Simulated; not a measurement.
# Quasiparticle gap of GaN (honeycomb monolayer), part 2 of 2

Wanted: the gap of GaN (honeycomb monolayer) with a many-body correction, and the time that it takes.

PBEsol, then G0W0 on it, plane waves, PAW. Known limits of the many-body steps: finite bands, screening cutoff and k mesh; no spin-orbit coupling in G0W0; d shells not analysed.

So far. Step 2 (Bands along the symmetry lines): Over mesh and path the gap is 2.353 eV, from k = (0.333, 0.333, 0.000) to k = Γ. The least direct gap found is 2.589 eV, at k = Γ. The program's warnings for this run: xc potential rough in thin density. Step 3 (One-shot GW): Over all 7 irreducible mesh points the G0W0 gap is 4.410 eV, from k = (0.333, 0.333, 0.000) to k = Γ. The PBEsol gap of this run on the mesh is 2.351 eV.

## (4) Spin-orbit coupling

This run has two-component orbitals with spin-orbit coupling.

This step: DFT, PBEsol with spin-orbit coupling, plane waves, PAW; PAW set soft_1.

The input, input.yaml:

```yaml
crystal:
  lattice:
    - [3.1787519589, 0.0, 0.0]
    - [-1.5893759795, 2.7528799488, 0.0]
    - [0.0, 0.0, 23.2]
  atoms:
    - { symbol: Ga, position: [0.3333333333, 0.6666666667, 0.5] }
    - { symbol: "N", position: [0.6666666667, 0.3333333333, 0.5] }
  periodic: [true, true, false]
kpoints:
  mp_grid: { grid: [9, 9, 1] }
  band_path:
    path: [[0.0, 0.0, 0.0], [0.5, 0.0, 0.0], [0.3333333333, 0.3333333333, 0.0]]
    npoints: 1
hamiltonian:
  xc: pbesol
  pseudopotentials: { kind: paw_fr, paw: { folder: soft_1 }, xc_functional: pbe }
scf:
  occupations: { method: fixed }
  n_extra_bands: 8
magnetization:
  noncollinear: true
  spin_orbit: true
output:
  eigenvalues: true
```

Launch:

```sh
$ dft run input.yaml --threads 8 --pin off --max-ram 17510MiB --backend cpu --events-out ev --progress --plain --runs-dir out
```

Numbers of over 12 decimals in the logs are rounded to 6 here.

What it wrote:

```text
[...]
non-collinear run that drives no moment, with spin-orbit: no starting moment large enough to seed its density (crystal.atoms[].spin), no starting occupations that ask for one, no magnetisation constraint and no magnetic field, so the semilocal B_xc is pinned to zero
Crystal: 2 atoms, lattice volume = 203.017 Å³
Basis set: ecut = 420 eV, 3989 PW (Γ)
Bands: 26, of which v1, the nominal top of the filled ones, is band 18 counted from 1 (17 counted from 0)
Symmetry: 12 space group operations + 12 with time reversal
[...]
k-points: 12 of 81 (time reversal used)
Projection manifold: j_resolved (fully-relativistic pseudo-atomic orbitals)
[...]
SCF iter   1: F=—  HF=-4124.665027 eV  |F-HF|=—  |Δ(HF+E_count)|=         —  Δρ=5.95e-2  dr2=9.38e0  dr2_m=0.00e0 (ungated)  ethr=3.10e-3  |M|=0.00e0 ∫|m|=0.00e0 μB  |m|>n=0.0e0 m-floor=0.0e0 τ_xc=0.0e0  β_m=0.30  ⟨swp⟩=6.1  Hψ=1601  notcnv=0  defer=48
[...]
SCF iter   8: F=-4122.037790 eV  HF=-4122.037790 eV  |F-HF|=4.75e-8  |Δ(HF+E_count)|=   5.67e-7  Δρ=4.27e-6  dr2=4.49e-8  dr2_m=0.00e0 (ungated)  ethr=5.56e-10  |M|=0.00e0 ∫|m|=0.00e0 μB  |m|>n=0.0e0 m-floor=0.0e0 τ_xc=0.0e0  ⟨swp⟩=25.8  Hψ=3096  notcnv=0
SCF 1 converged in 8 iterations: F = -4122.037790 eV  dr2 = 4.49e-8
[...]
SCF converged after 8 iterations
Magnetization: |M| = 0.0000 μB,  M = (+0.0000, +0.0000, +0.0000) μB
Absolute magnetization: 0.0000 μB (∫|m|)
  site 0: m = (+0.0000, +0.0000, +0.0000) μB, |m| = 0.0000 μB  (R = 0.76 Å)
  site 1: m = (+0.0000, +0.0000, +0.0000) μB, |m| = 0.0000 μB  (R = 0.76 Å)
Free energy (F): -4122.037790 eV
[...]
Internal energy: -4122.037790 eV  (E = F + TS)
E sigma→0 (E₀):  -4122.037790 eV
Fermi energy:    -5.385930 eV
[...]
--- Band table (eV; the first three rows and the last of 12) ---
  k-point 0: bands = [... 14 lower, -5.6319, -5.6319, -5.6210, -5.6210, -3.0365, -3.0365, -0.4600 (-0.4648°), -0.4600 (-0.4648°), ... 4 higher]
  k-point 1: bands = [... 14 lower, -6.6350, -6.6350, -5.8849, -5.8849, -2.3399, -2.3399, -0.2923 (-0.2954°), -0.2923 (-0.2954°), ... 4 higher]
  k-point 2: bands = [... 14 lower, -7.3147, -7.3147, -6.4828, -6.4828, -1.3024, -1.3024, 0.0540 (0.0536°), 0.0540 (0.0536°), ... 4 higher]
  k-point 11: bands = [... 14 lower, -9.8298, -9.7641, -5.3936, -5.3859, -0.2651, -0.2639, 2.2290, 2.2374, ... 4 higher]
  ° read free of the cell's end (the report's vacuum.weakly_bound_levels)
```

Run time: 4 s. Hardware: 8 threads of Arm Neoverse V1, shared host; peak memory 1.1 GiB.

Numbers from this step:

```yaml
gap: 2.349 eV
valence_top_at: K
conduction_bottom_at: Γ
least_direct_gap: 2.585 eV
cell_height: 23.2 Å
thickness_between_outer_atoms: 0 Å
ionisation_potential_top_face: 5.386 eV
electron_affinity_top_face: 3.036 eV
```

Over mesh and listed points the gap is 2.349 eV, from k = (0.333, 0.333, 0.000) to k = Γ. The least direct gap found is 2.585 eV, at k = Γ. PBEsol+SOC against PBEsol: 2.349 − 2.353 = −0.004 eV, with the same mesh, set of files (read in its fully relativistic form for the spin-orbit run) and cutoff, and both edges at the same k points. The spin-orbit run sees mesh and listed points alone, so its gap is an upper bound: the coupling can move an edge off these points, the more so as this crystal has no centre of inversion, and the change over the zone, its sign included where it is small, is not known.

## (5) Side by side

Each gap is the least one over the points named; times are wall times on shared hosts, not benchmarks. A G0W0 time includes the run's own self-consistent start. Runs with listed points see these and the mesh alone, so an edge that moves elsewhere is missed. Rows marked * are further runs, not shown as steps, whose inputs differ from the G0W0 step on the same start in the columns given; solver thresholds can differ too.

```csv
level,mesh,"files, cutoff","bands summed, screening",points,gap (eV),valence top,conduction bottom,least direct gap (eV),time
PBEsol,9×9×1,"soft_1 PAW, 420 eV",-,mesh and path,2.353,"(0.333, 0.333, 0.000)",Γ,2.589,1.5 s
PBEsol+SOC,9×9×1,"soft_1 PAW, 420 eV",-,mesh and listed points,2.349,"(0.333, 0.333, 0.000)",Γ,2.585,4 s
G0W0@PBEsol*,6×6×1,"soft_1 PAW, 420 eV","130, 41 eV",all 7 irreducible mesh points,4.274,"(0.333, 0.333, 0.000)",Γ,4.467,8 s
G0W0@PBEsol,6×6×1,"soft_1 PAW, 420 eV","308, 75 eV",all 7 irreducible mesh points,4.410,"(0.333, 0.333, 0.000)",Γ,4.646,35 s
```

## (6) What came out

| Quantity | Value |
| --- | --- |
| PBEsol gap over mesh and path | 2.353 eV, from k = (0.333, 0.333, 0.000) to k = Γ |
| G0W0@PBEsol gap over all 7 irreducible mesh points | 4.410 eV, from k = (0.333, 0.333, 0.000) to k = Γ |
| PBEsol+SOC gap over mesh and listed points | 2.349 eV |
| GW settings | 6×6×1 mesh, 299 empty bands, screening to 75 eV, PAW set soft_1 files |
| known limits | finite bands, screening cutoff and k mesh; no spin-orbit coupling in G0W0; d shells not analysed |

In words: Over all 7 irreducible mesh points the G0W0 gap is 4.410 eV, from k = (0.333, 0.333, 0.000) to k = Γ. The PBEsol gap of this run on the mesh is 2.351 eV. The two states that bound the G0W0 gap lie that far apart at the start, so the correction of the gap is 4.410 − 2.351 = +2.059 eV. The valence state moves by −6.353 − (−5.385) = −0.968 eV and the conduction state by −1.944 − (−3.034) = +1.090 eV, on the run's own scale; with 130 bands the edge states move by −0.785 and +1.138 eV, so the split between the edges depends on the bands and cutoff. Both edges that PBEsol shows over mesh and path lie at k points where levels were corrected. Levels at other points were not corrected, so a lower G0W0 gap elsewhere in the zone is not ruled out. From 130 bands and 41 eV to 308 bands and 75 eV the gap moves by 4.410 − 4.274 = +0.136 eV; bands and screening cutoff rise together, so their parts are not told apart. Two runs can't test a law of convergence, so the limit is not known. PBEsol+SOC against PBEsol: 2.349 − 2.353 = −0.004 eV, with the same mesh, set of files (read in its fully relativistic form for the spin-orbit run) and cutoff, and both edges at the same k points. The spin-orbit run sees mesh and listed points alone, so its gap is an upper bound: the coupling can move an edge off these points, the more so as this crystal has no centre of inversion, and the change over the zone, its sign included where it is small, is not known. What spin-orbit coupling does to the G0W0 levels was not computed, so no sum with the G0W0 gap is formed. For the G0W0 step: the program marks 1 of the 28 corrected levels as in doubt (energies apart), neither edge state among them. The G0W0 runs are scalar-relativistic. One-shot GW is known to converge slowly in bands for compounds with shallow d shells. The cell holds Ga; the filling of the d shell and its place against the gap were not analysed here. No pair of G0W0 runs that differ in the mesh alone is shown (6×6×1 is a supercell whose nearest images lie 19 Å apart), so the error from the mesh is not known here. G0W0 is shown with one set of atomic data (soft_1 PAW), so the error from the files is not known here.

[Paths, hosts, dates, memory and timing lines, banners, echoed tables and standing remarks are left out of the program output.]

[Logs are printed without paths, hosts, clocks, repeated set-up lines and the standing remarks that a program may print on its own settings, such as how far it seeks lower states.]

[Runs of the session that timed out or met a known fault of the program may be left out.]

[Cells called generated may have been cut or substituted from an entry of the Crystallography Open Database or the Materials Project.]

[Hosts, paths, dates, database ids (printed as entryN), source tags and the programs' standing remarks are cut or masked in the printed files.]
